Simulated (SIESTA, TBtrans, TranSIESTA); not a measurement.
# Green-function transport: In chain with CO on top of one atom, part 6 of 6

Aim: the current through In chain with CO on top of one atom as the bias grows, with the potential solved under bias. The current runs along the third cell vector; the first and last atoms are layers of the leads.

SIESTA 5.4.2, TranSIESTA 5.4.2 and TBtrans 5.4.2; PBEsol, numerical atomic orbitals (DZP), PseudoDojo norm-conserving files converted to PSML; Green functions with half-infinite leads (the session's first sound run).

So far. Step 17 (Transmission and current under bias, case bias …): The current is -36.1 μA for both spins, so I/V is 1.17 G0. TBtrans prints one spin, half of that. It rests on the potential of the step before, which overshoots the leads' levels, so it shares that doubt. By hand: Landauer's sum over the window from -0.2 to 0.2 eV: T at five even points is 0.893, 0.649, 0.892, 1.69, 1.63, Simpson's rule gives a mean of 1.14, and I ≈ 77.48 µS × 1.14 × -0.4 V = -35.3 μA, with sharp Fermi edges.

## 22. Transmission at zero bias, case period 8.142 Å

This step: PBEsol, numerical atomic orbitals (DZP), PseudoDojo norm-conserving files converted to PSML; open system by non-equilibrium Green functions (TBtrans 5.4.2).

File TBT.fdf:

```
TS.Voltage 0 eV
%block TBT.k
  1 0 0 0.0
  0 1 0 0.0
  0 0 1 0.0
%endblock TBT.k
%block TBT.Contour.line
  from -2.0125 eV to 2.0125 eV
  delta 0.025 eV
  method mid-rule
%endblock TBT.Contour.line
TBT.T.Bulk true
TBT.DOS.Gf true
TBT.T.Eig 3
TBT.Elecs.Eta 0.0001 eV
TBT.DOS.A true
TBT.Current.Orb true
%include DEV.fdf
```

On the command line:

```console
$ OMP_NUM_THREADS=1 mpirun -n 4 tbtrans TBT.fdf > main.v0.tbt0.out
```

The log of the run:

```text
[set-up: chosen lines alone; mixer, timer, moment and ruler lines and repeats of a warning are left out throughout]
                           *  WELCOME TO TBtrans  *
reinit: Reading from file TBT.fdf
reinit: System Label: DEV
tbt: Number of transport k-points = 1
tbt: Electronic temperature (reference)             =  300.0000 K
tbt: No applied bias
tbt:           >> Electrodes <<
tbt: >> Left
tbt:   Chemical shift                               =    0.000000 eV
tbt:   Electronic temperature                       =  300.000000 K
tbt:   Electrode self-energy imaginary Eta          =  0.1000E-03 eV
tbt: >> Right
tbt:   Chemical shift                               =    0.000000 eV
tbt:   Electronic temperature                       =  300.000000 K
tbt:   Electrode self-energy imaginary Eta          =  0.1000E-03 eV
ts:              >> TBtrans contour <<
 Left principal cell is extending out with 64 elements:
    Atom 3 connects with atom 1
    Orbital 52 connects with orbital 16
    Hamiltonian value: |H(52,124)|@R=2 =  0.253E-05 eV
    Overlap          :  S(52,124)|@R=2 =   0.00
 Right principal cell is extending out with 64 elements:
    Atom 1 connects with atom 3
    Orbital 16 connects with orbital 52
    Hamiltonian value: |H(16,214)|@R=-2 =  0.253E-05 eV
    Overlap          :  S(16,214)|@R=-2 =   0.00
Region (7): [A]-device
  [ 4 -- 10 ]
  [ 1 -- 3 ]
  [ 4 -- 5 ]
  [ 11 -- 13 ]
  [ 9 -- 10 ]
Region (3): [TRI] device region
tbt: [memory] sum of electrode and sparse: 1.043 MB
tbt: Estimated file size of DEV.TBT.nc: 6.901 MB
[...]
Currents (ensure entire Fermi function window):
Left -> Right, V [V] / I [A]:  0.00000     V /  0.00000     A
Left -> Right, V [V] / P [W]:  0.00000     V /  0.00000     W
```

The job ended after 1.4 s (4 MPI ranks of Arm Neoverse V2, shared host; peak memory 0.22 GiB).

The run finished; it serves as a test, and its numbers are not taken as the result.

Side by side:

```tsv
quantity	this run	sound run	difference
transmission at the Fermi level	1.6143	1.8641	-0.250
open channels of the lead	2.9984	2.9979	5.0e-4
conductance (G₀)	1.6372	1.8406	-0.203
thermopower (μV/K)	-6.8814	-5.3954	-1.49
```

The two runs differ clearly in the thermopower: -6.88 μV/K against -5.40 μV/K.

## 23. Outcome

```yaml
conductance_first_run: 1.84 G₀
current_at_0p7_v_first_run: 51.0 μA
current_at_minus_0p4_v_bias_reversed: -36.1 μA
```

The junction conducts 1.84 G0 at zero bias and carries 51.0 μA at 0.7 V. At ±0.4 V the two polarities carry the same current, as the symmetry of the junction demands. The junction passes 61 % of what the lead's channels allow. At 0.7 V the self-consistent current is 0.61 times what the zero-bias transmission gives. Under bias the potential overshoots the leads' levels inside the junction. The geometry stands as built, unrelaxed; at zero bias the first case bears forces up to 4.2 eV/Å on atoms away from the electrode layers. The leads are evenly spaced chains of single atoms, an idealisation: real ones can dimerise or buckle, and some carry moments. Of the session's 27 records, 7 are not shown: repeated electrode runs and relaxations, cycles of the same form as earlier ones, some side tests of settings, or summaries that rest on unsound runs.

[Logs are printed without paths, hosts, clocks, repeated set-up lines and the standing remarks that a program may print on its own settings, such as how far it seeks lower states.]

[Hosts, paths, dates, database ids (printed as entryN), source tags and the programs' standing remarks are cut or masked in the printed files.]

[The hand estimate by Mott's formula is printed only where it lies within 25 % of the full integral.]
